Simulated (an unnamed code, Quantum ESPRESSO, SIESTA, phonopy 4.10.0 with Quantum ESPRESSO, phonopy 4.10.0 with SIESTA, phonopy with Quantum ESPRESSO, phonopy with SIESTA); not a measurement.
## W2CF2 (P-3m1): zone-centre modes from displaced atoms

Aim: the zone-centre modes of W2CF2 (P-3m1) from the forces on displaced atoms, in more than one program.

Method: DFT LDA, scalar-relativistic, plane waves, JTH PAW pseudopotentials (first level), in Quantum ESPRESSO 7.5.

This is a report of a sequence of runs, with most program output left out.

### 1. Set-up

The cell holds 5 atoms: 1 C, 2 W and 2 F. Its edges and angles: a = 2.900 Å, b = 2.900 Å, c = 20.000 Å, α = 90.0°, β = 90.0°, γ = 120.0°. Vacuum lies along c.

### 2. A probe with smearing

A cheap run with smearing and empty bands tells whether the crystal has a gap, which sets the smearing width and the k meshes later on.

This step: DFT LDA, scalar-relativistic, plane waves, PAW; PAW set soft_1 (unnamed code).

Input file input.yaml:

```yaml
crystal:
  lattice:
    - [2.9, 0.0, 0.0]
    - [-1.45, 2.51147, 0.0]
    - [0.0, 0.0, 20.0]
  atoms:
    - { symbol: C, position: [0.0, 0.0, 0.5] }
    - { symbol: W, position: [0.333333, 0.666667, 0.56] }
    - { symbol: W, position: [0.666667, 0.333333, 0.44] }
    - { symbol: F, position: [0.666667, 0.333333, 0.6175] }
    - { symbol: F, position: [0.333333, 0.666667, 0.3825] }
kpoints:
  mp_grid: { grid: [9, 9, 1] }
hamiltonian:
  xc: lda
  pseudopotentials: { kind: paw, paw: { folder: soft_1 }, xc_functional: pbe }
scf:
  occupations: { method: gaussian, width: 0.1 }
output:
  forces: true
  stress: true
  eigenvalues: true
```

Launch:

```bash
> dft run input.yaml --threads 4 --pin off --max-ram 9216MiB --backend cpu --events-out ev --progress --plain --runs-dir out
```

Wall time 1.1 s (4 threads of Arm Neoverse V2, shared host); peak memory 0.42 GiB; 3.6 s of CPU time.

Numbers from this step:

```yaml
gap_on_the_k_mesh: 0 eV
area_per_atom: 1.457 Å²
```

No gap opens on this mesh, so smearing is kept.

### 3. Relaxing the cell, Quantum ESPRESSO LDA

A level has its own equilibrium cell, which is sought here; levels that aren't relaxed below take the first one's cell. Plane waves with JTH PAW potentials: the basis doesn't move with the atoms and converges with the cutoff.

This step: DFT LDA, scalar-relativistic, plane waves, JTH PAW pseudopotentials (Quantum ESPRESSO 7.5).

Input file relax.py:

```python
import os
import numpy as np
from ase.io import read, write
from ase.calculators.espresso import Espresso, EspressoProfile
from ase.constraints import FixSymmetry
from ase.optimize import BFGS
from ase.filters import FrechetCellFilter

def calculator(label):
    return Espresso(profile=EspressoProfile(command='mpirun -n 4 pw.x -nk 4', pseudo_dir=os.path.abspath('pseudo')), directory=label,
                    pseudopotentials={'C': 'C.upf', 'W': 'W.upf', 'F': 'F.upf'}, kpts=(15, 15, 1),
                    input_data=dict(ecutwfc=68.0, ecutrho=340.0, occupations='smearing', smearing='fd', degauss=0.00735, conv_thr=1e-10,
                                    mixing_beta=0.7, electron_maxstep=200, tprnfor=True, tstress=True, disk_io='none'))

atoms = read('POSCAR')
atoms.set_constraint(FixSymmetry(atoms, symprec=1e-3))
atoms.calc = calculator('relax')
opt = BFGS(FrechetCellFilter(atoms, mask=[1, 1, 0, 0, 0, 1]), trajectory='relax.traj')
if not opt.run(fmax=0.002, steps=80):
    raise RuntimeError('relaxation not converged')
print('cell', atoms.cell.cellpar().round(4), 'volume per atom', round(atoms.get_volume() / len(atoms), 4))
```

Input file POSCAR:

```
C  W  F 
 1.0000000000000000
     2.8999999999999999    0.0000000000000000    0.0000000000000000
    -1.4500000000000000    2.5114700000000001    0.0000000000000000
     0.0000000000000000    0.0000000000000000   20.0000000000000000
 C   W   F  
   1   2   2
Direct
  0.0000000000000000  0.0000000000000000  0.5000000000000000
  0.3333330000000000  0.6666669999999999  0.5600000000000001
  0.6666670000000001  0.3333330000000000  0.4400000000000001
  0.6666670000000001  0.3333330000000000  0.6175000000000002
  0.3333330000000000  0.6666669999999999  0.3825000000000001
```

Launch:

```bash
> python relax.py
```

The steps of the relaxation:

| step | energy less that of the first step (eV) | largest force (eV/Å) | volume (Å³) |
| --- | --- | --- | --- |
| 1 | 0.0000 | 5.2621 | 145.67 |
| 2 | -0.8857 | 3.2983 | 147.77 |
| 3 | -1.6095 | 1.5853 | 151.34 |
| 4 | -1.9494 | 0.5809 | 155.23 |
| 5 | -1.9617 | 0.4544 | 156.05 |
| 6 | -1.9800 | 0.4883 | 156.72 |
| 7 | -2.2159 | 1.1177 | 167.15 |
| 8 | -2.3589 | 3.2875 | 179.15 |
| 9 | -2.4450 | 1.2505 | 175.43 |
| 10 | -2.5447 | 0.5101 | 178.93 |
| 11 | -2.5722 | 0.2302 | 182.83 |
| 12 | -2.5748 | 0.0487 | 182.52 |
| 13 | -2.5754 | 0.0136 | 182.74 |
| 14 | -2.5755 | 0.0030 | 182.87 |
| 15 | -2.5755 | 0.0001 | 182.88 |

| cell as run | before | after | change |
| --- | --- | --- | --- |
| a (Å) | 2.900 | 3.249 | +12.0 % |
| b (Å) | 2.900 | 3.249 | +12.0 % |

The atoms that moved most (Å, along periodic axes as changes of fractional coordinates times the final cell, across vacuum about the mean position):

| atom | dx | dy | dz | length |
| --- | --- | --- | --- | --- |
| W2 | 0.000 | 0.000 | -0.278 | 0.278 |
| W3 | 0.000 | 0.000 | 0.278 | 0.278 |
| F4 | 0.000 | 0.000 | -0.130 | 0.130 |
| F5 | 0.000 | 0.000 | 0.130 | 0.130 |

The relaxed structure:

```cif
data_structure
_symmetry_space_group_name_H-M 'P 1'
_symmetry_Int_Tables_number 1
_cell_length_a 3.2494
_cell_length_b 3.2494
_cell_length_c 20.0000
_cell_angle_alpha 90.000
_cell_angle_beta 90.000
_cell_angle_gamma 120.000
_cell_volume 182.88
loop_
_atom_site_label
_atom_site_type_symbol
_atom_site_fract_x
_atom_site_fract_y
_atom_site_fract_z
_atom_site_occupancy
C1 C 0.00000 0.00000 0.50000 1
W2 W 0.33333 0.66667 0.54611 1
W3 W 0.66667 0.33333 0.45389 1
F4 F 0.66667 0.33333 0.61100 1
F5 F 0.33333 0.66667 0.38900 1
```

Worked out from the results:

```
area per atom : 1.829 Å²
```

The cutoff is raised for this step, since the stress converges more slowly than the forces and a low one would shrink the cell.

### 4. Displaced cells, Quantum ESPRESSO LDA (own cell)

At the zone centre all cells move alike, so single atoms of the unit cell are moved, by 0.02 Å along the few directions that symmetry leaves unlike.

Input file forces.py:

```python
import os
import numpy as np
from ase.io import read, write
from ase.calculators.espresso import Espresso, EspressoProfile
from glob import glob

def calculator(label):
    return Espresso(profile=EspressoProfile(command='mpirun -n 4 pw.x -nk 4', pseudo_dir=os.path.abspath('pseudo')), directory=label,
                    pseudopotentials={'C': 'C.upf', 'W': 'W.upf', 'F': 'F.upf'}, kpts=(15, 15, 1),
                    input_data=dict(ecutwfc=50.0, ecutrho=250.0, occupations='smearing', smearing='fd', degauss=0.00735, conv_thr=1e-10,
                                    mixing_beta=0.7, electron_maxstep=200, tprnfor=True, tstress=False, disk_io='none'))

forces = []
for name in sorted(glob('POSCAR-*')):
    atoms = read(name, format='vasp')
    atoms.calc = calculator(name.replace('POSCAR', 'disp'))
    forces.append(atoms.get_forces())
    print(name, 'energy', round(atoms.get_potential_energy(), 6), 'eV  largest force', round(float(abs(forces[-1]).max()), 5), 'eV/A', flush=True)
np.save('forces.npy', np.array(forces))
```

Input file POSCAR:

```
C  W  F 
 1.0000000000000000
     3.2493962753106787    0.0000000000000000    0.0000000000000000
    -1.6246981126553395    2.8140597358153379    0.0000000000000000
     0.0000000000000000    0.0000000000000000   20.0000000000000000
 C   W   F  
   1   2   2
Direct
  0.0000000000000000  0.0000000000000000  0.5000000000000000
  0.3333333333333333  0.6666666666666666  0.5461100000000000
  0.6666666666666666  0.3333333333333333  0.4538900000000000
  0.6666666666666666  0.3333333333333333  0.6110016000000000
  0.3333333333333333  0.6666666666666666  0.3889984000000000
```

Input file displace.py:

```python
import phonopy
from phonopy.interface.calculator import read_crystal_structure, write_supercells_with_displacements

cell, info = read_crystal_structure('POSCAR', interface_mode='vasp')
ph = phonopy.Phonopy(cell, supercell_matrix=[1, 1, 1], primitive_matrix='P')
ph.generate_displacements(distance=0.02, is_diagonal=False)
write_supercells_with_displacements('vasp', ph.supercell, ph.supercells_with_displacements)
ph.save('phonopy_disp.yaml')
print(len(ph.supercells_with_displacements), 'displaced supercells of', len(ph.supercell), 'atoms')
```

Launch:

```bash
> python displace.py
> python forces.py
```

The largest force components lie between 0.036 and 0.67 eV/Å. The forces are taken at 50 Ry, well under the cutoff of the relaxation, so they carry a larger basis error.

### 5. From forces to phonons, Quantum ESPRESSO LDA (own cell)

Forces over shifts give the constants, symmetry fills in the rest, and the drift of the forces is removed so that the acoustic modes vanish at Γ.

Input file phonons.py:

```python
import numpy as np
import phonopy

ph = phonopy.load('phonopy_disp.yaml', produce_fc=False, is_nac=False)
f = np.load('forces.npy')
ph.forces = f - f.mean(axis=1, keepdims=True)
ph.produce_force_constants()
ph.symmetrize_force_constants()
ph.run_qpoints([[0, 0, 0]])
print('THz', np.round(ph.qpoints.frequencies[0], 3))
ph.set_irreps([0, 0, 0], degeneracy_tolerance=0.05)
ph.show_irreps()
```

Launch:

```bash
> python phonons.py
```

Numbers from this step:

* highest optical zone-centre mode (no LO-TO term): 758.0 cm⁻¹
* lowest optical zone-centre mode: 121.2 cm⁻¹

No LO-TO term; unit eigenvectors of the mass-weighted matrix. Modes at Γ, with each element's share of the kinetic energy:

| mode | frequency (cm⁻¹) | C % | W % | F % |
| --- | --- | --- | --- | --- |
| 1 | 0.0 | 3 | 88 | 9 |
| 2 | 0.0 | 3 | 88 | 9 |
| 3 | 0.0 | 3 | 88 | 9 |
| 4 | 121.2 | 0 | 62 | 38 |
| 5 | 121.2 | 0 | 62 | 38 |
| 6 | 137.3 | 0 | 9 | 91 |
| 7 | 137.3 | 0 | 9 | 91 |
| 8 | 205.5 | 0 | 38 | 62 |
| 9 | 205.5 | 0 | 38 | 62 |
| 10 | 260.6 | 0 | 78 | 22 |
| 11 | 354.9 | 2 | 11 | 87 |
| 12 | 359.7 | 0 | 22 | 78 |
| 13 | 445.5 | 95 | 1 | 4 |
| 14 | 758.0 | 97 | 3 | 0 |
| 15 | 758.0 | 97 | 3 | 0 |

Displacements in mode 4 (121.2 cm⁻¹), the largest set to 1:
```
C1   0.00  0.00  0.00
W2   0.41  0.08  0.00
W3  -0.41 -0.08  0.00
F4   1.00  0.20  0.00
F5  -1.00 -0.20  0.00
```

Displacements in mode 15 (758.0 cm⁻¹), the largest set to 1:
```
C1   0.00  1.00  0.00
W2   0.00 -0.03  0.00
W3   0.00 -0.03  0.00
F4   0.00 -0.03  0.00
F5   0.00 -0.03  0.00
```

The lowest optical mode at Γ lies at 121 cm⁻¹.

### 6. Relaxing the cell, SIESTA LDA TZP

A level has its own equilibrium cell, which is sought here; levels that aren't relaxed below take the first one's cell. Strictly confined atomic orbitals (TZP) keep the basis small; forces then carry an error of the basis and a ripple from the real-space grid.

This step: DFT LDA, numerical atomic orbitals (TZP), PseudoDojo norm-conserving pseudopotentials converted to PSML (SIESTA 5.4.2).

Input file relax.py:

```python
import os
import numpy as np
from ase.io import read, write
from ase.units import Rydberg
from ase.calculators.siesta import Siesta
from ase.calculators.siesta.parameters import Species
from ase.constraints import FixSymmetry
from ase.optimize import BFGS
from ase.filters import FrechetCellFilter

def calculator(label):
    return Siesta(label='siesta', directory=label, command='mpirun -n 4 siesta < PREFIX.fdf > PREFIX.out', xc='PW92', basis_set='TZP',
                  energy_shift=0.01 * Rydberg, mesh_cutoff=800 * Rydberg, spin='non-polarized', pseudo_path=os.path.abspath('pseudo'), symlink_pseudos=True,
                  species=[Species(symbol=e, basis_set='TZP', pseudopotential=e + '.psml') for e in ['C', 'W', 'F']],
                  fdf_arguments={'kgrid.MonkhorstPack': ['12 0 0 0.0', '0 12 0 0.0', '0 0 1 0.0'], 'SCF.DM.Tolerance': 1e-6, 'MaxSCFIterations': 200, 'SCF.MustConverge': True,
                                 'ElectronicTemperature': '0.1 eV', 'SCF.Mixer.Weight': 0.2, 'SCF.Mixer.History': 8, 'Diag.ParallelOverK': True,
                                 'Grid.CellSampling': ['0.5 0.5 0.0', '0.5 0.0 0.5', '0.0 0.5 0.5']})

atoms = read('POSCAR')
atoms.set_constraint(FixSymmetry(atoms, symprec=1e-3))
atoms.calc = calculator('relax')
opt = BFGS(FrechetCellFilter(atoms, mask=[1, 1, 0, 0, 0, 1]), trajectory='relax.traj')
if not opt.run(fmax=0.002, steps=80):
    raise RuntimeError('relaxation not converged')
print('cell', atoms.cell.cellpar().round(4), 'volume per atom', round(atoms.get_volume() / len(atoms), 4))
```

POSCAR is that of step 4.

Launch:

```bash
> python relax.py
```

Step by step:

| step | energy less that of the first step (eV) | largest force (eV/Å) | volume (Å³) |
| --- | --- | --- | --- |
| 1 | 0.0000 | 0.7907 | 182.88 |
| 2 | -0.0114 | 0.1282 | 182.89 |
| 3 | -0.0121 | 0.0907 | 182.84 |
| 4 | -0.0125 | 0.0676 | 182.77 |
| 5 | -0.0130 | 0.0647 | 182.66 |
| 6 | -0.0131 | 0.0246 | 182.64 |
| 7 | -0.0131 | 0.0050 | 182.68 |
| 8 | -0.0132 | 0.0219 | 182.75 |
| 9 | -0.0132 | 0.0270 | 182.86 |
| 10 | -0.0132 | 0.0139 | 182.94 |
| 11 | -0.0132 | 0.0026 | 182.95 |
| 12 | -0.0132 | 0.0007 | 182.95 |

| cell as run | before | after | change |
| --- | --- | --- | --- |
| a (Å) | 3.249 | 3.250 | +0.0 % |
| b (Å) | 3.249 | 3.250 | +0.0 % |

The atoms that moved most (Å, along periodic axes as changes of fractional coordinates times the final cell, across vacuum about the mean position):

| atom | dx | dy | dz | length |
| --- | --- | --- | --- | --- |
| F4 | 0.000 | 0.000 | -0.018 | 0.018 |
| F5 | 0.000 | 0.000 | 0.018 | 0.018 |
| W3 | 0.000 | 0.000 | -0.012 | 0.012 |
| W2 | 0.000 | 0.000 | 0.012 | 0.012 |

Final coordinates:

```
CELL_PARAMETERS angstrom
3.25000 0.00000 0.00000
-1.62500 2.81459 0.00000
0.00000 0.00000 20.00000
ATOMIC_POSITIONS crystal
C 0.00000 0.00000 0.50000
W 0.33333 0.66667 0.54669
W 0.66667 0.33333 0.45331
F 0.66667 0.33333 0.61011
F 0.33333 0.66667 0.38989
```

The free energy falls by 2.6 meV an atom, and the optimiser's largest gradient, the cell's included, ends at 1.7e-4 eV/Å.

### 7. Forces on displaced atoms, SIESTA LDA TZP (own cell)

Input file forces.py:

```python
import os
import numpy as np
from ase.io import read, write
from ase.units import Rydberg
from ase.calculators.siesta import Siesta
from ase.calculators.siesta.parameters import Species
from glob import glob

def calculator(label):
    return Siesta(label='siesta', directory=label, command='mpirun -n 4 siesta < PREFIX.fdf > PREFIX.out', xc='PW92', basis_set='TZP',
                  energy_shift=0.01 * Rydberg, mesh_cutoff=800 * Rydberg, spin='non-polarized', pseudo_path=os.path.abspath('pseudo'), symlink_pseudos=True,
                  species=[Species(symbol=e, basis_set='TZP', pseudopotential=e + '.psml') for e in ['C', 'W', 'F']],
                  fdf_arguments={'kgrid.MonkhorstPack': ['12 0 0 0.0', '0 12 0 0.0', '0 0 1 0.0'], 'SCF.DM.Tolerance': 1e-6, 'MaxSCFIterations': 200, 'SCF.MustConverge': True,
                                 'ElectronicTemperature': '0.1 eV', 'SCF.Mixer.Weight': 0.2, 'SCF.Mixer.History': 8, 'Diag.ParallelOverK': True,
                                 'Grid.CellSampling': ['0.5 0.5 0.0', '0.5 0.0 0.5', '0.0 0.5 0.5']})

forces = []
for name in sorted(glob('POSCAR-*')):
    atoms = read(name, format='vasp')
    atoms.calc = calculator(name.replace('POSCAR', 'disp'))
    forces.append(atoms.get_forces())
    print(name, 'energy', round(atoms.get_potential_energy(), 6), 'eV  largest force', round(float(abs(forces[-1]).max()), 5), 'eV/A', flush=True)
np.save('forces.npy', np.array(forces))
```

Input file POSCAR:

```
C  W  F 
 1.0000000000000000
     3.2500042002274054    0.0000000000000000    0.0000000000000000
    -1.6250021001137027    2.8145861998030610    0.0000000000000000
     0.0000000000000000    0.0000000000000000   20.0000000000000000
 C   W   F  
   1   2   2
Direct
  0.0000000000000000  0.0000000000000000  0.5000000000000000
  0.3333333333333333  0.6666666666666666  0.5466882000000001
  0.6666666666666665  0.3333333333333333  0.4533118000000000
  0.6666666666666665  0.3333333333333333  0.6101094000000000
  0.3333333333333333  0.6666666666666666  0.3898906000000000
```

displace.py is that of step 4.

Launch:

```bash
> python displace.py
> python forces.py
```

Worked out from the results:

* net force left over, by displaced cell: 4.40e-4, 2.30e-4, 0.00274, 0.00367, 0.00178, 6.30e-4, 3.90e-4, 0.00173 eV/Å

The largest force components lie between 0.050 and 0.69 eV/Å.

### 8. Force constants by phonopy, SIESTA LDA TZP (own cell)

phonons.py is that of step 5.

Launch:

```bash
> python phonons.py
```

Worked out from the results:

```
highest optical zone-centre mode (no LO-TO term) : 767.7 cm⁻¹
lowest optical zone-centre mode                  : 135.8 cm⁻¹
```

No LO-TO term; unit eigenvectors of the mass-weighted matrix. Modes at Γ, with each element's share of the kinetic energy:

| mode | frequency (cm⁻¹) | C % | W % | F % |
| --- | --- | --- | --- | --- |
| 1 | 0.0 | 3 | 88 | 9 |
| 2 | 0.0 | 3 | 88 | 9 |
| 3 | 0.0 | 3 | 88 | 9 |
| 4 | 135.8 | 0 | 69 | 31 |
| 5 | 135.8 | 0 | 69 | 31 |
| 6 | 174.8 | 0 | 9 | 90 |
| 7 | 174.8 | 0 | 9 | 90 |
| 8 | 228.7 | 0 | 31 | 69 |
| 9 | 228.7 | 0 | 31 | 69 |
| 10 | 262.4 | 0 | 79 | 21 |
| 11 | 366.4 | 9 | 12 | 80 |
| 12 | 379.3 | 0 | 21 | 79 |
| 13 | 439.2 | 88 | 0 | 11 |
| 14 | 767.7 | 97 | 2 | 0 |
| 15 | 767.7 | 97 | 2 | 0 |

The highest optical mode goes from 758 cm⁻¹ in the first level to 768 cm⁻¹ in its own cell, of the same volume.

### 9. The two compared: Quantum ESPRESSO LDA JTH PAW 50 (own cell) and SIESTA LDA TZP (own cell)

Modes are matched by rank at each shared wavevector, so modes of unlike symmetry can be paired where their order differs.

Worked out from the results:

* root-mean-square difference: 20.52 cm⁻¹
* largest difference: 37.46 cm⁻¹

Mode numbers are those of the first run; the acoustic modes at Γ are left out. Frequencies side by side, by row:

| q (reciprocal lattice) | mode | Quantum ESPRESSO LDA JTH PAW 50 (own cell) (cm⁻¹) | SIESTA LDA TZP (own cell) (cm⁻¹) |
| --- | --- | --- | --- |
| 0 0 0 | 4 | 121.2 | 135.8 |
| 0 0 0 | 5 | 121.2 | 135.8 |
| 0 0 0 | 6 | 137.3 | 174.8 |
| 0 0 0 | 7 | 137.3 | 174.8 |
| 0 0 0 | 8 | 205.5 | 228.7 |
| 0 0 0 | 9 | 205.5 | 228.7 |
| 0 0 0 | 10 | 260.6 | 262.4 |
| 0 0 0 | 11 | 354.9 | 366.4 |
| 0 0 0 | 12 | 359.7 | 379.3 |
| 0 0 0 | 13 | 445.5 | 439.2 |
| 0 0 0 | 14 | 758 | 767.7 |
| 0 0 0 | 15 | 758 | 767.7 |

The largest difference on the solved modes is 37.5 cm⁻¹, 4.9 % of the first level's highest frequency, between 137 and 175 cm⁻¹ as paired by rank.

### 10. The ladder

Results are set side by side.

Optical modes at the zone centre, no LO-TO term. Levels:

| level | volume (Å³/atom) | highest (cm⁻¹) | median (cm⁻¹) | lowest optical (cm⁻¹) | imaginary modes |
| --- | --- | --- | --- | --- | --- |
| Quantum ESPRESSO LDA JTH PAW 50 (own cell) | 36.58 | 758 | 233.1 | 121.2 | 0 |
| SIESTA LDA TZP (own cell) | 36.59 | 767.7 | 245.5 | 135.8 | 0 |

The highest mode spans 758.0 to 767.7 cm⁻¹ over the rows.

### 11. Summary of results

| Item | Value |
| --- | --- |
| space group after relaxation | P-3m1 |
| highest and lowest optical mode, Quantum ESPRESSO LDA JTH PAW 50 (own cell) | 758 and 121 cm⁻¹ |
| highest and lowest optical mode, SIESTA LDA TZP (own cell) | 768 and 136 cm⁻¹ |
| highest optical zone-centre mode (no LO-TO term) (first level) | 758.0 cm⁻¹ |

With Quantum ESPRESSO LDA the optical modes of W2CF2 at the zone centre run from 121 to 758 cm⁻¹, so it is stable at Γ. Each in its own relaxed cell, SIESTA LDA TZP misses Quantum ESPRESSO LDA JTH PAW 50 by 2.7 % of its highest frequency (root mean square). The levels ran on unlike k meshes (12×12×1 and 15×15×1), which enters the differences in a metal. Where modes are paired by rank, a crossing of modes can hide larger changes than these shares show. No row of the table has an imaginary mode at the zone centre; other wavevectors were not solved. These are harmonic frequencies at zero temperature: anharmonic shifts and linewidths and thermal expansion are left out. Spin-orbit coupling is left out, which can matter for the heavy elements here. The sheet is repeated along c with vacuum between and no cut of the Coulomb interaction. In a metal the frequencies hang on the k mesh and the smearing, most of all near Kohn anomalies. The unnamed code's run uses PAW files made for PBE under another functional. The sheet was typed on a prototype. The electrons are smeared by 0.1 eV in the forces, which acts like an electron temperature; in a metal or semimetal, modes can move by several per cent with it and with the k mesh.

[Host names and launcher messages were left out of these logs when they were recorded.]

[Logs are printed without paths, hosts, clocks, repeated set-up lines and the standing remarks that a program may print on its own settings, such as how far it seeks lower states.]

[Hosts, paths, dates, database ids (printed as entryN), source tags and the programs' standing remarks are cut or masked in the printed files.]
